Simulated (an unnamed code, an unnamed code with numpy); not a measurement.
Entries from a set of simulations; values are calculated unless marked as measured.

```cif
data_ga4as3p
_symmetry_space_group_name_H-M 'P-43m'
_symmetry_Int_Tables_number 215
_cell_length_a 5.6108
_cell_length_b 5.6108
_cell_length_c 5.6108
_cell_angle_alpha 90.000
_cell_angle_beta 90.000
_cell_angle_gamma 90.000
_cell_volume 176.64
loop_
_atom_site_label
_atom_site_type_symbol
_atom_site_symmetry_multiplicity
_atom_site_Wyckoff_symbol
_atom_site_fract_x
_atom_site_fract_y
_atom_site_fract_z
_atom_site_occupancy
P1 P 1 a 0.00000 0.00000 0.00000 1
As1 As 3 c 0.00000 0.50000 0.50000 1
Ga1 Ga 4 e 0.24570 0.24570 0.24570 1
_calc_subject 'Carriers in Ga4As3P (ordered alloy, x = 0.25, cubic ordering, run in its primitive cell, cell built by hand)'
_calc_method 'DFT r2SCAN, scalar-relativistic, plane waves, PAW; PAW set soft_1'
_calc_program 'unnamed code and the unnamed code with numpy post-processing'
_calc_settings_of_one_run 'cutoff 500 eV, 4×4×4 k-mesh, fixed occupations, PAW set soft 1'
_calc_cost '5 runs, 4.5 min in all on 4 threads of AMD EPYC (Zen 3), shared host (the runs of this entry)'
_calc_notes 'The structure was built from a prototype and need not be the compound’s stable phase. The valence top is 3-fold degenerate, so holes have several branches whose masses depend on direction. Spin–orbit coupling, left out here, would split a branch off, which lowers the hole density of states and the p-type Seebeck coefficient. Semilocal functionals usually give gaps that are too small, and light masses that are too light along with them. Spin–orbit coupling is left out, which can shift and split bands of the heavier elements.'
_calc_gap '1.284 eV, direct'
_calc_valence_band_maximum 'Γ'
_calc_conduction_band_minimum 'Γ'
_calc_electron_masses_m '0.0705, 0.0705, 0.0705'
_calc_hole_masses_along_100_from_the_top_branch_down_m '0.348, 0.348, 0.0681'
_calc_hole_masses_along_111_from_the_top_branch_down_m '0.809, 0.809, 0.0558'
_calc_seebeck_coefficient_at_300_k_p_type_1e19_cm_minus3_x_y_z '323, 323, 323 µV/K'
```

[Launcher and loader lines and one remark on files are left out of these logs.]

[Logs are printed without paths, hosts, clocks, repeated set-up lines and the standing remarks that a program may print on its own settings, such as how far it seeks lower states.]

[Hosts, paths, dates, database ids (printed as entryN), source tags and the programs' standing remarks are cut or masked in the printed files.]
